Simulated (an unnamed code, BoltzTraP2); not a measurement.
# Band extrema and thermoelectric coefficients of KScSe2 (invented, CuAu-ordered zincblende type), part 2 of 4

Aim: where do the bands of KScSe2 (invented, CuAu-ordered zincblende type) have their extrema, how heavy are electrons and holes, and what Seebeck coefficient follows?

unnamed code; DFT PBE, scalar-relativistic, plane waves, PAW.

So far, gap on the ground-state mesh (eV): step 2 (a first look on a coarse mesh) 1.46; step 3 (relaxing cell and atoms) 2.29.

**4. Relaxing the structure**

Band edges move by tens of meV for each per cent of volume, so cell and ions are relaxed before anything is read from the bands.

File input.yaml:

```yaml
crystal:
  lattice:
    - [4.3129399578, 0.0, 0.0]
    - [0.0, 4.3129399578, 0.0]
    - [0.0, 0.0, 7.6240106655]
  atoms:
    - { symbol: K, position: [0.0, 0.0, 0.0] }
    - { symbol: Sc, position: [0.5, 0.5, 0.5] }
    - { symbol: Se, position: [0.0, 0.5, 0.3116400235] }
    - { symbol: Se, position: [0.5, 0.0, 0.6883599765] }
kpoints:
  mp_grid: { grid: [6, 6, 4] }
hamiltonian:
  xc: pbe
scf:
  occupations: { method: gaussian, width: 0.02 }
output:
  forces: true
  stress: true
  eigenvalues: true
  write_density: true
  write_potential: true
  elf: true
  volumetric_format: npy
relax:
  adjacent_minimum: "off"
  f_tol: 0.005
  max_steps: 80
  cell: { stress_tol: 0.05 }
```

On the command line:

```sh
$ dft run input.yaml --threads 2 --pin off --max-ram 5120MiB --backend cpu --events-out ev --progress --plain --runs-dir out
```

Numbers of over 12 decimals in the logs are rounded to 6 here.

The program printed:

```text
[...]
Crystal: 4 atoms, lattice volume = 141.818 Å³
Basis set: ecut = 420 eV, 2777 PW (Γ), exchange–correlation on 60×60×108 points (8 copies of the dense FFT grid, shifted against one another)
Bands: 32, of which v1, the nominal top of the filled ones, is band 26 counted from 1 (25 counted from 0)
Symmetry: 8 space group operations
[...]
k-points: 30 of 144 (time reversal used)
[...]
SCF iter   1: F=—  HF=-14617.405979 eV  |F-HF|=—  |Δ(HF+E_count)|=         —  Δρ=1.48e-3  dr2=4.57e-3  ethr=1.77e-3  ⟨swp⟩=7.1  Hψ=4183  notcnv=0
[...]
SCF iter   7: F=-14617.405390 eV  HF=-14617.405390 eV  |F-HF|=4.81e-8  |Δ(HF+E_count)|=   3.33e-7  Δρ=2.73e-6  dr2=1.29e-8  ethr=1.92e-10  ⟨swp⟩=11.6  Hψ=6569  notcnv=0
SCF 1 converged in 7 iterations: F = -14617.405390 eV  dr2 = 1.29e-8
[...]
relax step   1: F+E_penalty+E_count = -14617.40539019 eV  Δ(F+E_penalty+E_count) = +0.000e0 eV  max|allowed force component| = 2.515e-3 eV/Å  Δτ_max = 0.0000 Å  P = +0.052 GPa  Ω = 141.818 Å³  (7 SCF iters, dr2 threshold 1.00e-7 eV, accepted)
Crystal: 4 atoms, lattice volume = 142.012 Å³
Basis set: ecut = 420 eV, 2793 PW (Γ), exchange–correlation on 60×60×108 points (8 copies of the dense FFT grid, shifted against one another)
[...]
SCF iter   5: F=-14617.405436 eV  HF=-14617.405436 eV  |F-HF|=1.78e-8  |Δ(HF+E_count)|=   8.93e-8  Δρ=2.15e-6  dr2=1.11e-8  ethr=3.81e-11  ⟨swp⟩=5.0  Hψ=5665  notcnv=0
SCF 2 converged in 5 iterations: F = -14617.405436 eV  dr2 = 1.11e-8
[...]
relax step   2: F+E_penalty+E_count = -14617.40543614 eV  Δ(F+E_penalty+E_count) = -4.596e-5 eV  max|allowed force component| = 7.100e-3 eV/Å  Δτ_max = 0.0007 Å  P = -0.003 GPa  Ω = 142.012 Å³  energy of the carried Pulay correction = -1.040e-5 eV  (5 SCF iters, dr2 threshold 1.98e-8 eV, accepted)
Crystal: 4 atoms, lattice volume = 142.095 Å³
[...]
SCF iter   6: F=-14617.405447 eV  HF=-14617.405447 eV  |F-HF|=4.55e-10  |Δ(HF+E_count)|=   1.15e-8  Δρ=6.45e-7  dr2=1.14e-9  ethr=6.06e-12  ⟨swp⟩=6.5  Hψ=4575  notcnv=0
SCF 3 converged in 6 iterations: F = -14617.405447 eV  dr2 = 1.14e-9
relax step   3: F+E_penalty+E_count = -14617.40544692 eV  Δ(F+E_penalty+E_count) = -1.077e-5 eV  max|allowed force component| = 2.882e-3 eV/Å  Δτ_max = 0.0017 Å  P = -0.006 GPa  Ω = 142.095 Å³  energy of the carried Pulay correction = -1.493e-5 eV  (6 SCF iters, dr2 threshold 3.15e-9 eV, accepted)
[...]
SCF iter   7: F=-14617.405460 eV  HF=-14617.405460 eV  |F-HF|=2.18e-11  |Δ(HF+E_count)|=  1.35e-10  Δρ=3.37e-8  dr2=4.30e-12  ethr=1.00e-12  ⟨swp⟩=5.0  Hψ=3722  notcnv=0
SCF 4 converged in 7 iterations: F = -14617.405460 eV  dr2 = 4.30e-12
relax step   4: F+E_penalty+E_count = -14617.40546018 eV  Δ(F+E_penalty+E_count) = -1.326e-5 eV  max|allowed force component| = 2.875e-3 eV/Å  Δτ_max = 0.0000 Å  P = -0.006 GPa  Ω = 142.095 Å³  stress off target by 8.06e-3 GPa  SCF on the basis re-selected at this cell (its energy is not comparable with the rows above)  (7 SCF iters)
basis re-selected at this cell: Δ(F+E_penalty+E_count) = -1.326e-5 eV, ΔP = -0.000 GPa vs the last step (what re-selecting the basis moved, of the pressure what is left beyond the Pulay correction that the steps carried, after the strain that the cell walked since its last selection, with what the two solves' SCF thresholds leave and, on support functions, any second-order correction that the steps lacked; it is no m [...]
SCF converged after 7 iterations
Free energy (F): -14617.405460 eV
[...]
Internal energy: -14617.405460 eV  (E = F + TS)
E sigma→0 (E₀):  -14617.405460 eV
Fermi energy:    4.607386 eV
[...]
--- Forces (eV/Å), atoms counted from 1 ---
  atom   1  K      0.00000000     0.00000000    -0.00000000
  atom   2  Sc    -0.00000000     0.00000000     0.00000000
  atom   3  Se     0.00000000    -0.00000000    -0.00287485
  atom   4  Se     0.00000000    -0.00000000     0.00287485
  max |Σ_I F_I| component: 1.23e-16 eV/Å
--- Stress (GPa, compression-positive) ---
       -0.008064      -0.000000      -0.000000
       -0.000000      -0.008064       0.000000
       -0.000000       0.000000      -0.002271
  P = ⅓ Tr σ = -0.0061 GPa (-0.061 kbar)
--- Band table (eV; the first three rows and the last of 30) ---
  k-point 0: bands = [... 22 lower, 2.2079, 2.2931, 3.4644, 3.4644, 6.1932, 6.3092, 6.3626, 6.9619, ... 2 higher]
  k-point 1: bands = [... 22 lower, 2.2101, 2.2101, 3.4574, 3.4574, 6.1391, 6.3630, 6.4579, 7.2909, ... 2 higher]
  k-point 2: bands = [... 22 lower, 2.2124, 2.2124, 3.4503, 3.4503, 6.1059, 6.3634, 6.6053, 7.8432, ... 2 higher]
  k-point 29: bands = [... 22 lower, 1.9857, 2.7465, 2.7465, 2.9539, 5.7504, 5.7504, 6.4032, 6.4905, ... 2 higher]
--- Relaxed structure (3 steps of the walk, 3 accepted, 1 SCFs on fresh bases) ---
[...]
cell:  # Å, volume = 142.0954 Å³
    - [4.312787, 0, 0]
    - [0, 4.312787, 0.0]
    - [0, 0.0, 7.639483]
  atoms:
    - { symbol: K, position: [0, 0, 0] }
    - { symbol: Sc, position: [0.500000, 0.500000, 0.5] }
    - { symbol: Se, position: [0, 0.500000, 0.311771] }
    - { symbol: Se, position: [0.500000, 0, 0.688229] }
```

The job ended after 31 s (2 threads of Arm Neoverse V1, shared host; peak memory 0.45 GiB; 61 s of CPU time).

Relaxation path:

| step | energy less that of the first step (eV) | largest force component (eV/Å) | pressure (GPa) | volume (Å³) |
| --- | --- | --- | --- | --- |
| 1 | 0.0000 | 0.0025 | 0.05 | 141.82 |
| 2 | 0.0000 | 0.0071 | 0.00 | 142.01 |
| 3 | -0.0001 | 0.0029 | -0.01 | 142.10 |
| 4* | -0.0001 | 0.0029 | -0.01 | 142.10 |

Relaxation steps marked * repeat the geometry before them on a plane-wave basis chosen anew for their cell, so energy and pressure can jump there.

The run keeps the 8 symmetry operations that it works with, so distortions that break them were not tested.

| conventional cell, symmetrised | before | after | change |
| --- | --- | --- | --- |
| a (Å) | 4.313 | 4.313 | -0.0 % |
| b (Å) | 4.313 | 4.313 | -0.0 % |
| c (Å) | 7.624 | 7.639 | +0.2 % |
| volume (Å³/atom) | 35.45 | 35.52 | +0.2 % |

This step gave:

```yaml
free_energy: -14617.4055 eV
pressure: -0.006133 GPa
energy_per_atom: -3654.3514 eV
volume_per_atom: 35.52 Å³
gap_on_the_ground_state_mesh: 2.286 eV
direct_gap_on_the_ground_state_mesh: 2.513 eV
```

Electrostatic potential energy in the ac plane at fractional y = 0.500, with atoms of Sc and Se within 0.2 Å of it. With pseudopotentials it is smooth inside the atoms' cores, unlike the true potential.

Ten even steps from '0' (-38 eV) to '9' (8 eV), each cell a mean:
```
99999999999999
99999999999999
99999999999999
99999999999999
99999999999999
99999999999999
99999999999999
99999988899999
99998766788999
99987532468999
99986200047899
99985000026899
89985100036899
56787411257876
65578755678755
76578888888657
87579999998557
76579999999656
55799999999865
78999999999988
99999999999999
99999999999999
99999999999999
99999999999999
```
Columns run along a (4.3 Å; values clipped at the 3rd and 97th percentile), rows up along c (7.6 Å). Atoms in or near the plane, at fractional coordinates: Sc at (0.50, 0.50), Se at (0.00, 0.31).

ELF in the ac plane at fractional y = 0.500, with atoms of Sc and Se within 0.2 Å of it. It is the smooth field of the valence electrons, not physical close to the nuclei.

Ten even steps from '_' (0.00) to '@' (0.82), each cell a mean:
```
____________________________
____________________________
____________________________
____________________________
____________________________
____________________________
____________________________
____________________________
__________....::..__________
....____..++######==______..
==--..__==@@%%**%%%%::__::==
%%##==..++%%==..**%%--..++##
@@@@##--==%%**==####::==%%@@
@@@@@@**::++%%%%##==--%%@@@@
##%%@@%%==::--==::::**@@@@##
::++@@@@##::____..==%%@@%%==
..==%%@@%%++..__::##@@@@##--
++##@@@@%%++..__::##%%@@%%**
@@@@@@@@##==..__::**%%@@@@@@
@@@@@@%%**--____..==##%%@@@@
@@@@%%##++::______--++##%%@@
####**==::________..--++**##
----::..____________..::::--
____________________________
```
Columns run along a (4.3 Å), rows up along c (7.6 Å). Atoms in or near the plane, at fractional coordinates: Sc at (0.50, 0.50), Se at (0.00, 0.31).

Valence density in the ac plane at fractional y = 0.500, with atoms of Sc and Se within 0.2 Å of it. It is the smooth field of the valence electrons, not physical close to the nuclei.

Values in e/Å³, 24 rows by 14 columns, each cell a mean:
```
 0  0  0  0  0  0  0  0  0  0  0  0  0  0
 0  0  0  0  0  0  0  0  0  0  0  0  0  0
 0  0  0  0  0  0  0  0  0  0  0  0  0  0
 0  0  0  0  0  0  0  0  0  0  0  0  0  0
 0  0  0  0  0  0  0  0  0  0  0  0  0  0
 0  0  0  0  0  0  0  0  0  0  0  0  0  0
 0  0  0  0  0  0  0  0  0  0  0  0  0  0
 0  0  0  0  0  0  0  0  0  0  0  0  0  0
 0  0  0  0  0  0  0  0  0  0  0  0  0  0
 0  0  0  0  0  1  2  2  1  0  0  0  0  0
 0  0  0  0  0  2  5  6  4  1  0  0  0  0
 0  0  0  0  1  4  7  7  6  2  0  0  0  0
 0  0  0  0  1  3  6  7  5  2  0  0  0  0
 1  1  1  0  0  1  3  3  2  1  0  0  1  1
 6  3  1  1  0  0  1  1  1  0  0  1  1  4
24 10  2  1  0  0  0  0  0  0  0  1  4 15
34 14  2  1  0  0  0  0  0  0  0  1  5 21
12  5  1  0  0  0  0  0  0  0  0  1  2  8
 2  1  1  0  0  0  0  0  0  0  0  0  1  1
 0  0  0  0  0  0  0  0  0  0  0  0  0  0
 0  0  0  0  0  0  0  0  0  0  0  0  0  0
 0  0  0  0  0  0  0  0  0  0  0  0  0  0
 0  0  0  0  0  0  0  0  0  0  0  0  0  0
 0  0  0  0  0  0  0  0  0  0  0  0  0  0
```
Columns run along a (4.3 Å), rows up along c (7.6 Å). Atoms in or near the plane, at fractional coordinates: Sc at (0.50, 0.50), Se at (0.00, 0.31).

**5. Tight relaxation**

The runs that follow take small differences, which need a base closer to rest than an ordinary relaxation gives.

File input.yaml:

```yaml
crystal:
  lattice:
    - [4.312786592, 0.0, 0.0]
    - [0.0, 4.312786592, 0.0]
    - [0.0, 0.0, 7.6394828044]
  atoms:
    - { symbol: K, position: [0.0, 0.0, 0.0] }
    - { symbol: Sc, position: [0.5, 0.5, 0.5] }
    - { symbol: Se, position: [0.0, 0.5, 0.3117706232] }
    - { symbol: Se, position: [0.5, 0.0, 0.6882293768] }
kpoints:
  mp_grid: { grid: [6, 6, 4] }
hamiltonian:
  xc: pbe
scf:
  occupations: { method: fixed }
output:
  forces: true
  stress: true
  eigenvalues: true
relax:
  adjacent_minimum: "off"
  f_tol: 0.001
  max_steps: 60
  cell: { stress_tol: 0.01 }
```

The program printed:

```text
[...]
Crystal: 4 atoms, lattice volume = 142.095 Å³
Basis set: ecut = 420 eV, 2793 PW (Γ), exchange–correlation on 60×60×108 points (8 copies of the dense FFT grid, shifted against one another)
Bands: 32, of which v1, the nominal top of the filled ones, is band 26 counted from 1 (25 counted from 0)
Symmetry: 8 space group operations
[...]
--- Relaxed structure (2 steps of the walk, 2 accepted, 1 SCFs on fresh bases) ---
[...]
cell:  # Å, volume = 142.0568 Å³
    - [4.311996, 0.0, 0]
    - [0.0, 4.311996, 0.0]
    - [0, 0.0, 7.640213]
  atoms:
    - { symbol: K, position: [0, 0.0, 0.0] }
    - { symbol: Sc, position: [0.500000, 0.500000, 0.500000] }
    - { symbol: Se, position: [0, 0.500000, 0.311679] }
    - { symbol: Se, position: [0.500000, 0.0, 0.688321] }
[key lines of the parts left out:]
SCF converged after 6 iterations
Free energy (F): -14617.405464 eV
Fermi energy:    3.466952 eV
P = ⅓ Tr σ = -0.0050 GPa (-0.050 kbar)
```

Wall time 23 s (2 threads); peak memory 0.44 GiB.

Little changed from the start: no atom moved by 0.005 Å and no cell edge by 0.1 %.

Numbers from this step:

| Item | Value |
| --- | --- |
| pressure | -0.004959 GPa |
| volume per atom | 35.51 Å³ |
| gap on the ground-state mesh | 2.285 eV |
| direct gap on the ground-state mesh | 2.514 eV |

**6. Band mesh and path**

Transport needs the bands over the whole zone. They are solved at fixed density on 14×14×8 points, with empty bands.

File input.yaml:

```yaml
crystal:
  lattice:
    - [4.3119957355, 0.0, 0.0]
    - [0.0, 4.3119957355, 0.0]
    - [0.0, 0.0, 7.6402128546]
  atoms:
    - { symbol: K, position: [0.0, 0.0, 0.0] }
    - { symbol: Sc, position: [0.5, 0.5, 0.5] }
    - { symbol: Se, position: [0.0, 0.5, 0.3116785084] }
    - { symbol: Se, position: [0.5, 0.0, 0.6883214916] }
kpoints:
  mp_grid: { grid: [6, 6, 4] }
  band_path:
    path:
      - [[0.0, 0.0, 0.0], [0.0, 0.5, 0.0], [0.5, 0.5, 0.0], [0.0, 0.0, 0.0], [0.0, 0.0, 0.5], [0.0, 0.5, 0.5], [0.5, 0.5, 0.5], [0.0, 0.0, 0.5]]
      - [[0.0, 0.5, 0.0], [0.0, 0.5, 0.5]]
      - [[0.5, 0.5, 0.0], [0.5, 0.5, 0.5]]
    npoints: 8
hamiltonian:
  xc: pbe
scf:
  occupations: { method: gaussian, width: 0.01 }
  n_extra_bands: 10
output:
  eigenvalues: true
  boltztrap: { nscf_kmesh: [14, 14, 8] }
checkpoint:
  read: start.run
  write: ck
  compress: false
  write_wavefunctions: false
  write_every: 100000
```

The program printed:

```text
Warning: checkpoint.read: basis.xc_grid differs: saved 2, current 1 (points along each axis for each point of the dense box; where the key is left out runs that use forces, runs that use the stress, dielectric runs by a finite field, finite-displacement phonons, runs of phonons.displacement_patterns under a GGA or a meta-GGA, phonons by method: dfpt, dielectric runs by the response, runs on support functions, runs on [...]
[...]
Crystal: 4 atoms, lattice volume = 142.057 Å³
Basis set: ecut = 420 eV, 2793 PW (Γ)
Bands: 36, of which v1, the nominal top of the filled ones, is band 26 counted from 1 (25 counted from 0)
Symmetry: 8 space group operations
[...]
k-points: 30 of 144 (time reversal used)
[...]
SCF iter   1: F=—  HF=-14617.405495 eV  |F-HF|=—  |Δ(HF+E_count)|=         —  Δρ=5.08e-7  dr2=5.52e-10  ethr=8.99e-8  ⟨swp⟩=3.2  Hψ=7159  notcnv=0
eigensolver tolerance schedule: the retry pair's looser diagonalisation over-reported the residual by 84685.57 of it (diagonalisation noise at an unbounded share of the residual, at the tolerance the schedule requests for it); recorded, not acted on — ethr = c·dr2/N_el stays at c = 1.0e-1
[...]
SCF iter   2: F=-14617.405495 eV  HF=-14617.405495 eV  |F-HF|=4.17e-10  |Δ(HF+E_count)|=   2.58e-8  Δρ=2.58e-7  dr2=1.06e-10  ethr=1.06e-12  ⟨swp⟩=5.9  Hψ=4033  notcnv=0
SCF 1 converged in 2 iterations: F = -14617.405495 eV  dr2 = 1.06e-10
[...]
NSCF: frozen V_eff on 75 k-points
[...]
SCF converged after 2 iterations
Free energy (F): -14617.405495 eV
[...]
Internal energy: -14617.405495 eV  (E = F + TS)
E sigma→0 (E₀):  -14617.405495 eV
Fermi energy:    4.609715 eV
[...]
--- Band table (eV; the first three rows and the last of 30) ---
  k-point 0: bands = [... 22 lower, 2.2107, 2.2952, 3.4670, 3.4670, 6.1953, 6.3108, 6.3650, 6.9616, ... 6 higher]
  k-point 1: bands = [... 22 lower, 2.2130, 2.2130, 3.4599, 3.4599, 6.1408, 6.3654, 6.4593, 7.2912, ... 6 higher]
  k-point 2: bands = [... 22 lower, 2.2153, 2.2153, 3.4528, 3.4528, 6.1075, 6.3658, 6.6063, 7.8446, ... 6 higher]
  k-point 29: bands = [... 22 lower, 1.9877, 2.7480, 2.7480, 2.9547, 5.7525, 5.7525, 6.4067, 6.4929, ... 6 higher]
```

Elapsed: 53 s, on 2 threads; peak memory 0.67 GiB.

This step gave:

* gap on the ground-state mesh: 2.286 eV

The electronic bands at the labelled points (eV, zero at the Fermi level of the run; v1 is the highest filled band, c1 the lowest empty one):

| point | v4 | v3 | v2 | v1 | c1 | c2 | c3 | c4 |
| --- | --- | --- | --- | --- | --- | --- | --- | --- |
| Γ | -2.40 | -2.31 | -1.14 | -1.14 | 1.59 | 1.70 | 1.75 | 2.35 |
| halfway | -2.34 | -2.30 | -1.75 | -1.17 | 1.54 | 1.90 | 2.14 | 2.73 |
| X | -2.46 | -2.29 | -1.90 | -1.20 | 1.58 | 2.16 | 2.21 | 2.37 |
| halfway | -2.49 | -2.19 | -1.91 | -1.37 | 1.45 | 1.53 | 1.84 | 2.36 |
| M | -2.52 | -1.87 | -1.87 | -1.37 | 1.15 | 1.15 | 1.76 | 2.10 |
| halfway | -2.53 | -2.14 | -2.10 | -1.32 | 1.39 | 1.81 | 1.96 | 2.70 |
| Γ | -2.40 | -2.31 | -1.14 | -1.14 | 1.59 | 1.70 | 1.75 | 2.35 |
| halfway | -2.40 | -2.40 | -1.15 | -1.15 | 1.53 | 1.76 | 1.85 | 2.68 |
| Z | -2.39 | -2.39 | -1.16 | -1.16 | 1.50 | 1.76 | 2.00 | 3.23 |
| halfway | -2.48 | -2.34 | -1.61 | -1.18 | 1.52 | 1.91 | 2.40 | 2.60 |
| R | -2.42 | -2.29 | -1.63 | -1.21 | 1.60 | 2.20 | 2.21 | 2.52 |
| halfway | -2.54 | -2.17 | -1.86 | -1.47 | 1.47 | 1.54 | 1.80 | 2.50 |
| A | -2.62 | -1.86 | -1.86 | -1.66 | 1.14 | 1.14 | 1.80 | 1.88 |
| halfway | -2.52 | -2.27 | -1.90 | -1.40 | 1.43 | 1.85 | 2.00 | 2.70 |
| Z | -2.39 | -2.39 | -1.16 | -1.16 | 1.50 | 1.76 | 2.00 | 3.23 |
| jump to X | -2.46 | -2.29 | -1.90 | -1.20 | 1.58 | 2.16 | 2.21 | 2.37 |
| halfway | -2.44 | -2.29 | -1.75 | -1.20 | 1.59 | 2.18 | 2.21 | 2.43 |
| R | -2.42 | -2.29 | -1.63 | -1.21 | 1.60 | 2.20 | 2.21 | 2.52 |
| jump to M | -2.52 | -1.87 | -1.87 | -1.37 | 1.15 | 1.15 | 1.76 | 2.10 |
| halfway | -2.57 | -1.86 | -1.86 | -1.51 | 1.14 | 1.14 | 1.77 | 1.99 |
| A | -2.62 | -1.86 | -1.86 | -1.66 | 1.14 | 1.14 | 1.80 | 1.88 |

On this path the gap is indirect, 2.29 eV, with the valence top at Γ and the conduction bottom at A. The least direct gap is 2.51 eV.

(Continued in part 3 of 4.)

[Launcher and loader lines and one remark on files are left out of these logs.]

[Logs are printed without paths, hosts, clocks, repeated set-up lines and the standing remarks that a program may print on its own settings, such as how far it seeks lower states.]

[Hosts, paths, dates, database ids (printed as entryN), source tags and the programs' standing remarks are cut or masked in the printed files.]
